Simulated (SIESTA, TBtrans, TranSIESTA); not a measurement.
# Green-function transport: Ag(111) with the stacking steps - + + -, part 4 of 4

Aim: how much does the transmission of Ag(111) with the stacking steps - + + - hang on the level of theory, and what does each level cost? The current runs along the third cell vector; the first and last atoms are layers of the leads.

SIESTA 5.4.2, TranSIESTA 5.4.2 and TBtrans 5.4.2; PBE, numerical atomic orbitals (DZP), PseudoDojo norm-conserving files converted to PSML; other levels are named step by step (the session's first sound run).

So far, transmission at the Fermi level: step 4 (transmission at zero bias, case PBE, DZP) 0.793; step 6 (T(E) at 0 V, case basis TZP) 0.794; step 8 (transmission at zero bias, case periodic cell) 0.794; step 10 (T(E) at 0 V, case basis SZP) 0.813; step 12 (transmission at zero bias, case two zetas on s and p semicore shells) 0.791.

### Step 15. The junction at zero bias, case energy shift 0.1 Ry

This step: PBE, numerical atomic orbitals (DZP), PseudoDojo norm-conserving files converted to PSML; open system by non-equilibrium Green functions (TranSIESTA 5.4.2).

System of this step: Ag(111) with the stacking steps - + + -. The cell holds 16 atoms: 16 Ag. Its edges and angles: a = 2.934 Å, b = 2.934 Å, c = 38.336 Å, α = 90.0°, β = 90.0°, γ = 60.0°. Regions: left electrode layer, 3 atoms (3 Ag); scattering region, 10 atoms (10 Ag); right electrode layer, 3 atoms (3 Ag). The structure's axis is c.

Changed here: energy shift 0.1 Ry. The electrode was run again at this level first.

Contents of DEV.fdf:

```
SystemLabel DEV
NumberOfAtoms 16
NumberOfSpecies 1
%block ChemicalSpeciesLabel
  1 47 Ag
%endblock ChemicalSpeciesLabel
LatticeConstant 1.0 Ang
%block LatticeVectors
  2.934493 0.000000 0.000000
  1.467247 2.541346 0.000000
  0.000000 0.000000 38.336058
%endblock LatticeVectors
AtomicCoordinatesFormat Ang
%block AtomicCoordinatesAndAtomicSpecies
  0.000000 0.000000 1.198002 1
  1.467247 0.847115 3.594005 1
  2.934493 1.694230 5.990009 1
  0.000000 0.000000 8.386013 1
  1.467247 0.847115 10.782016 1
  2.934493 1.694230 13.178020 1
  1.467247 0.847115 15.574024 1
  2.934493 1.694230 17.970027 1
  0.000000 0.000000 20.366031 1
  2.934493 1.694230 22.762034 1
  0.000000 0.000000 25.158038 1
  1.467247 0.847115 27.554042 1
  2.934493 1.694230 29.950045 1
  0.000000 0.000000 32.346049 1
  1.467247 0.847115 34.742052 1
  2.934493 1.694230 37.138056 1
%endblock AtomicCoordinatesAndAtomicSpecies
XC.Functional GGA
XC.Authors PBE
PAO.BasisSize DZP
PAO.EnergyShift 0.1 Ry
PAO.SplitNorm 0.15
Mesh.Cutoff 300 Ry
ElectronicTemperature 300 K
Spin non-polarized
MaxSCFIterations 60
SCF.MustConverge true
SCF.DM.Tolerance 0.002
SCF.H.Tolerance 0.03 eV
TS.SCF.DM.Tolerance 0.0001
TS.SCF.H.Tolerance 2.205e-04 Ry
SCF.Mixer.Method Pulay
SCF.Mixer.Weight 0.05
SCF.Mixer.History 10
WriteMullikenPop 1
%block kgrid.MonkhorstPack
  10 0 0 0.0
  0 10 0 0.0
  0 0 2 0.0
%endblock kgrid.MonkhorstPack
%block TS.Elecs
  Left
  Right
%endblock TS.Elecs
%block TS.Elec.Left
  HS ELEC.TSHS
  DM-init bulk
  chemical-potential Left
  semi-inf-direction -A3
  electrode-position 1
  bulk true
  Eta 0.0001 eV
  Out-of-core true
  tbt.Out-of-core false
%endblock TS.Elec.Left
%block TS.Elec.Right
  HS ELEC.TSHS
  DM-init bulk
  chemical-potential Right
  semi-inf-direction +A3
  electrode-position end -1
  bulk true
  Eta 0.0001 eV
  Out-of-core true
  tbt.Out-of-core false
%endblock TS.Elec.Right
%block TS.ChemPots
  Left
  Right
%endblock TS.ChemPots
%block TS.ChemPot.Left
  mu V/2
  contour.eq
    begin
      C-Left
      T-Left
    end
%endblock TS.ChemPot.Left
%block TS.Contour.C-Left
  part circle
  from -110.0 eV + V/2 to -10 kT + V/2
  points 40
  method g-legendre
%endblock TS.Contour.C-Left
%block TS.Contour.T-Left
  part tail
  from prev to inf
  points 10
  method g-fermi
%endblock TS.Contour.T-Left
%block TS.ChemPot.Right
  mu -V/2
  contour.eq
    begin
      C-Right
      T-Right
    end
%endblock TS.ChemPot.Right
%block TS.Contour.C-Right
  part circle
  from -110.0 eV - V/2 to -10 kT - V/2
  points 40
  method g-legendre
%endblock TS.Contour.C-Right
%block TS.Contour.T-Right
  part tail
  from prev to inf
  points 10
  method g-fermi
%endblock TS.Contour.T-Right
TS.Elecs.Neglect.Principal true
TS.Contours.Eq.Pole 2.5 eV
%block TS.Contours.nEq
  neq
%endblock TS.Contours.nEq
%block TS.Contour.nEq.neq
  part line
  from -|V|/2 - 5 kT to |V|/2 + 5 kT
  delta 0.02 eV
  method mid-rule
%endblock TS.Contour.nEq.neq
Diag.ParallelOverK true
SaveElectrostaticPotential true
DM.UseSaveDM true
SolutionMethod transiesta
TS.Voltage 0 eV
TS.SCF.dQ.Converge false
TS.Contours.nEq.Eta 0.005 eV
```

Started as:

```
$ OMP_NUM_THREADS=1 mpirun -n 4 siesta DEV.fdf > dzp.v0.scf0.out
```

What it wrote:

```text
[set-up: chosen lines alone; mixer, timer, moment and ruler lines and repeats of a warning are left out throughout]
                           *  WELCOME TO SIESTA  *
reinit: Reading from file DEV.fdf
reinit: System Label: DEV
Semicore shell(s) with  8 electrons included in the valence for Ag
# WARNING: This information might be incomplete!
siesta: System type = bulk
initatomlists: Number of atoms, orbitals, and projectors:     16   304   288
redata: Spin configuration                          = none
redata: Mesh Cutoff                                 =   300.0000 Ry
redata: Max. number of SCF Iter                     =       60
Total number of electrons:   304.000000
siesta: k-grid: Number of k-points = 116
Electrode: Left has very few k-points in the semi-infinite direction, at least 20 is recommended.
ts: Voltage                                         =    0.0000 Volts
ts: Electronic temperature                          =  300.000000 K
ts: Solution method                                 =    BTD
ts:           >> Electrodes <<
ts: >> Left
ts:   Semi-infinite direction for electrode         = negative wrt. E3
ts:   Chemical shift                                =    0.000000 eV
ts:   Electronic temperature                        =  300.000000 K
ts:   Bulk H, S in electrode region                 =    T
ts: >> Right
ts:   Semi-infinite direction for electrode         = positive wrt. E3
ts:   Chemical shift                                =    0.000000 eV
ts:   Electronic temperature                        =  300.000000 K
ts:   Bulk H, S in electrode region                 =    T
ts:            >> Residual contour <<
ts:    Number of poles                              =   16
ts:          >> Equilibrium contour <<
 Left principal cell is perfect!
 Right principal cell is perfect!
Attempting to read DM, EDM from TSDE file... Failed...
Attempting to read DM from file... Failed...
transiesta: Initialization run using siesta
InitMesh: MESH = 30 x 30 x 400 = 360000
InitMesh: Mesh cutoff (required, used) =   300.000   300.890 Ry
[...]
iscf     Eharris(eV)        E_KS(eV)     FreeEng(eV)     dDmax    Ef(eV) dHmax(eV)
   scf:    1   -65775.288335   -66714.737741   -66714.768171  1.560813 10.962803 43.901193
   scf:    2   -66822.748168   -66789.939152   -66789.971929  0.231130  9.721437150.360503
   scf:    3   -62935.446189   -65372.157933   -65372.233015  0.429754 11.112038771.895530
   scf:    4   -64513.796349   -65009.402221   -65009.463416  0.545492  8.780247877.185130
   scf:    5   -67472.684527   -67194.828042   -67194.842487  0.922321  0.360946 24.556769
   scf:    6   -67200.920503   -67198.070055   -67198.086581  0.020548  0.547091 22.461318
   scf:    7   -67206.484364   -67202.987070   -67203.003816  0.034692  0.394698 27.310966
   scf:    8   -67210.159802   -67206.986110   -67207.002736  0.021081  0.506779 19.967895
   scf:    9   -67209.818286   -67208.539854   -67208.556469  0.006095  0.539406 16.793912
   scf:   10   -67210.285579   -67209.539928   -67209.556448  0.005100  0.562103 13.324253
   scf:   11   -67209.451398   -67209.532253   -67209.549222  0.004125  0.528518 11.067720
   scf:   12   -67210.259090   -67209.933850   -67209.950697  0.004085  0.533864  8.887499
   scf:   13   -67209.587811   -67210.248904   -67210.266454  0.022997  0.442382  2.455450
   scf:   14   -67210.277306   -67210.365689   -67210.382706  0.012943  0.496312  2.525523
   scf:   15   -67210.359401   -67210.378976   -67210.396250  0.006704  0.463180  1.542237
   scf:   16   -67210.329621   -67210.396079   -67210.414164  0.015547  0.372679  3.069769
   scf:   17   -67210.416339   -67210.407345   -67210.425393  0.001425  0.382607  2.362509
   scf:   18   -67210.429468   -67210.419086   -67210.437359  0.002228  0.369753  1.773871
   scf:   19   -67210.425210   -67210.431998   -67210.450550  0.004340  0.342400  0.631044
   scf:   20   -67210.433279   -67210.433402   -67210.451955  0.000690  0.338490  0.213752
   scf:   21   -67210.432578   -67210.433197   -67210.451757  0.000725  0.330928  0.267599
   scf:   22   -67210.433874   -67210.433673   -67210.452240  0.000378  0.331016  0.128040
   scf:   23   -67210.433567   -67210.433726   -67210.452355  0.001566  0.318948  0.120908
   scf:   24   -67210.433822   -67210.433783   -67210.452404  0.000234  0.318930  0.043204
[... further lines left out ...]
ts-q:   188.744    56.615     0.382    56.615     0.383 -0.876E+00
ts-scf:    2   -75771.094121   -75810.188141   -75810.188141  0.023326  0.314722 51.721624
ts-q:   189.638    56.615     0.385    56.615     0.385  0.233E-01
ts-scf:    3   -75813.177838   -75814.825962   -75814.825962  0.022873  0.314722  2.310990
ts-q:   189.632    56.615     0.385    56.615     0.385  0.174E-01
ts-scf:    4   -75814.855333   -75814.851217   -75814.851217  0.000526  0.314722  1.530114
ts-q:   189.630    56.615     0.385    56.615     0.385  0.149E-01
ts-scf:    5   -75814.869664   -75814.864490   -75814.864490  0.000290  0.314722  0.891536
ts-q:   189.618    56.615     0.385    56.615     0.385  0.320E-02
ts-scf:    6   -75814.905014   -75814.900375   -75814.900375  0.000323  0.314722  0.145738
ts-q:   189.615    56.615     0.385    56.615     0.385 -0.207E-04
ts-scf:    7   -75814.910150   -75814.909545   -75814.909545  0.000090  0.314722  0.062658
ts-q:   189.614    56.615     0.385    56.615     0.385 -0.104E-02
ts-scf:    8   -75814.911750   -75814.912008   -75814.912008  0.000089  0.314722  0.122540
ts-q:   189.617    56.615     0.385    56.615     0.385  0.173E-02
ts-scf:    9   -75814.902078   -75814.903543   -75814.903543  0.000063  0.314722  0.075714
ts-q:   189.615    56.615     0.385    56.615     0.385 -0.644E-04
ts-scf:   10   -75814.908794   -75814.908535   -75814.908535  0.000067  0.314722  0.045998
ts-q:   189.616    56.615     0.385    56.615     0.385  0.586E-03
ts-scf:   11   -75814.906121   -75814.906486   -75814.906486  0.000024  0.314722  0.003032
ts-q:   189.617    56.615     0.385    56.615     0.385  0.160E-02
ts-scf:   12   -75814.903113   -75814.903505   -75814.903505  0.000023  0.314722  0.069804
ts-q:   189.616    56.615     0.385    56.615     0.385  0.575E-03
ts-scf:   13   -75814.906780   -75814.906480   -75814.906480  0.000041  0.314722  0.001820
SCF Convergence by DM+H criterion
max |DM_out - DM_in|         :     0.0000408258
max |H_out - H_in|      (eV) :     0.0018197472
     Q(TS) - Q(dev)          :     0.0005745482
SCF cycle converged after 13 iterations
[...]
siesta: E_KS(eV) =           -67210.4413
[...]
Max    1.804343    constrained
[...]
Max    0.128892    constrained
[...]
transiesta: Charge distribution, target =    304.00000
Total charge                  [Q]  :    304.00057
Device                        [D]  :    189.61599
Left                          [E1] :    56.61500
Left                 / device [C1] :     0.38490
Right                         [E2] :    56.61500
Right                / device [C2] :     0.38468
Other                         [O]  :      0.38500
Excess charge                [dQ]  :  5.74548E-04
[...]
siesta: Final energy (eV):
siesta:  Band Struct. =   -8352.111054
siesta:       Kinetic =   23905.358219
siesta:       Hartree =   15813.889520
siesta:         Edftu =       0.000000
siesta:       Eso     =       0.000000
siesta:    Ext. field =       0.000000
siesta:         Exch. =   -9626.010400
siesta:         Corr. =    -552.030633
siesta:     Bulk bias =       0.000000
siesta:   Exch.-corr. =  -10178.041033
siesta:  Ion-electron =  -55321.621475
siesta:       Ion-ion =  -41430.026518
siesta:       Ekinion =       0.000000
siesta: D3 dispersion =       0.000000
siesta:         Total =  -67210.441287
ts:         E-dN  =       0.000000
ts:     Band Stru =   -5223.650834
ts:       Kinetic =   14940.824253
ts:      Ion-elec =  -54961.552702
ts:         Total =  -75814.906480
siesta:         Fermi =       0.314722
siesta: Atomic forces (eV/Ang):
siesta:      1   -0.000000   -0.000000   -0.002404
siesta:      2   -0.000003    0.000002   -0.003073
siesta:      3   -0.000002    0.000002   -1.799956
siesta:      4    0.000002    0.000001   -0.002021
siesta:      5   -0.000006   -0.000000   -0.106896
siesta:      6   -0.000062   -0.000033   -0.120578
siesta:      7    0.000061    0.000039    0.128892
siesta:      8    0.000002    0.000004   -0.000056
siesta:      9   -0.000063   -0.000037   -0.128825
siesta:     10    0.000067    0.000043    0.120572
siesta:     11    0.000004    0.000002    0.106636
siesta:     12   -0.000004    0.000001   -0.007070
siesta:     13    0.000003    0.000005    0.008577
siesta:     14    0.000003    0.000002    1.804343
siesta:     15   -0.000002    0.000002    0.001266
siesta:     16    0.000002    0.000005    0.000607
siesta: ----------------------------------------
siesta:    Tot    0.000002    0.000038    0.000013
[...]
WARNING: BASIS_ENTHALPY and BASIS_HARRIS_ENTHALPY files are deprecated. They will be removed in future releases.
[...]
Mulliken Atomic Populations:
Atom #   charge [q] valence [e]  Species
     1     0.000013   18.999987  Ag
     2    -0.000025   19.000025  Ag
     3     0.000061   18.999939  Ag
     4    -0.000160   19.000160  Ag
     5     0.000734   18.999266  Ag
     6    -0.000625   19.000625  Ag
     7    -0.001240   19.001240  Ag
     8     0.001909   18.998091  Ag
     9    -0.001256   19.001256  Ag
    10    -0.000619   19.000619  Ag
    11     0.000754   18.999246  Ag
    12    -0.000254   19.000254  Ag
    13    -0.000024   19.000024  Ag
    14     0.000171   18.999829  Ag
    15    -0.000025   19.000025  Ag
    16     0.000013   18.999987  Ag
--------------------
 Total    -0.000575
[...]
Job completed
Job completed
```

Elapsed: 1.9 min, on 4 MPI ranks of Arm Neoverse V2, shared host; peak memory 0.71 GiB.

The run finished; it serves as a test, and its numbers are not taken as the result.

Side by side:

```csv
quantity,this run,sound run,difference
excess charge of the open region (e),5.750e-4,-0.00287,0.00345
```

### Step 16. T(E) at 0 V, case energy shift 0.1 Ry

This step: PBE, numerical atomic orbitals (DZP), PseudoDojo norm-conserving files converted to PSML; open system by non-equilibrium Green functions (TBtrans 5.4.2).

Contents of TBT.fdf:

```
TS.Voltage 0 eV
%block TBT.k
  18 0 0 0.0
  0 18 0 0.0
  0 0 1 0.0
%endblock TBT.k
%block TBT.Contour.line
  from -1.02 eV to 1.02 eV
  delta 0.04 eV
  method mid-rule
%endblock TBT.Contour.line
TBT.T.Bulk true
TBT.DOS.Gf true
TBT.T.Eig 0
TBT.Elecs.Eta 0.0001 eV
%include DEV.fdf
```

Started as:

```
$ OMP_NUM_THREADS=1 mpirun -n 4 tbtrans TBT.fdf > dzp.v0.tbt0.out
```

What it wrote:

```text
[set-up: chosen lines alone; mixer, timer, moment and ruler lines and repeats of a warning are left out throughout]
                           *  WELCOME TO TBtrans  *
reinit: Reading from file TBT.fdf
reinit: System Label: DEV
tbt: Number of transport k-points = 164
tbt: Electronic temperature (reference)             =  300.0000 K
tbt: No applied bias
tbt:           >> Electrodes <<
tbt: >> Left
tbt:   Chemical shift                               =    0.000000 eV
tbt:   Electronic temperature                       =  300.000000 K
tbt:   Electrode self-energy imaginary Eta          =  0.1000E-03 eV
tbt: >> Right
tbt:   Chemical shift                               =    0.000000 eV
tbt:   Electronic temperature                       =  300.000000 K
tbt:   Electrode self-energy imaginary Eta          =  0.1000E-03 eV
ts:              >> TBtrans contour <<
 Left principal cell is perfect!
 Right principal cell is perfect!
Region (10): [A]-device
  [ 4 -- 13 ]
  [ 1 -- 3 ]
  [ 4 -- 5 ]
  [ 14 -- 16 ]
  [ 12 -- 13 ]
Region (6): [TRI] device region
tbt: [memory] sum of electrode and sparse: 1.820 MB
tbt: Estimated file size of DEV.TBT.nc: 9.804 MB
[...]
Currents (ensure entire Fermi function window):
Left -> Right, V [V] / I [A]:  0.00000     V /  0.00000     A
Left -> Right, V [V] / P [W]:  0.00000     V /  0.00000     W
```

Run time: 42 s. Hardware: 4 MPI ranks; peak memory 0.21 GiB.

The run finished; it serves as a test, and its numbers are not taken as the result.

The two runs compared:

```csv
quantity,this run,sound run,difference
transmission at the Fermi level,0.72044,0.79257,-0.0721
open channels of the lead,0.80525,0.80534,-9.0e-5
conductance (G₀),0.72338,0.79754,-0.0742
conductance per area (S/m²),7.516e14,8.286e14,-7.7e13
```

The two runs differ clearly in the conductance per area: 7.5e14 S/m² against 8.3e14 S/m².

### Step 17. What came out

| Quantity | Value |
| --- | --- |
| conductance, PBE, DZP | 0.798 G₀ |
| conductance, basis TZP | 0.798 G₀ |
| conductance, periodic cell | 0.797 G₀ |
| conductance, basis SZP | 0.805 G₀ |
| conductance, two zetas on s and p semicore shells | 0.793 G₀ |

**Reading.** The conductance is 0.798 G0 by PBE, DZP and spans 0.793 (two zetas on s and p semicore shells) to 0.805 G0 (basis SZP) over the 5 levels of the ladder counted here; side tests aren't counted. So the choice moves it by 1.6 %; the share of each level's own lead channels that is reflected runs from 1.6 to 1.8 %. In the case PBE, DZP the junction passes 98 % of what the lead's channels allow, close to ballistic. Among rungs that give a conductance the cost spans 4.5 to 23 core-minutes on shared hosts, where costs within about 30 % count as alike and the number of cycles enters too; among the ladder's rungs the cheapest within 10 % of the conductance by PBE, DZP is basis SZP, a match at the Fermi level that need not hold over the whole curve. The geometry stands as built, unrelaxed. The transverse mesh and the energy step were not refined, so the conductance is not shown to be converged. TranSIESTA warns that the electrodes have fewer than the 20 k-points along the current that it recommends. Of the session's 19 records, 4 are not shown: repeated electrode runs and relaxations, cycles of the same form as earlier ones, some side tests of settings, or summaries that rest on unsound runs.

[Logs are printed without paths, hosts, clocks, repeated set-up lines and the standing remarks that a program may print on its own settings, such as how far it seeks lower states.]

[Hosts, paths, dates, database ids (printed as entryN), source tags and the programs' standing remarks are cut or masked in the printed files.]

[The hand estimate by Mott's formula is printed only where it lies within 25 % of the full integral.]
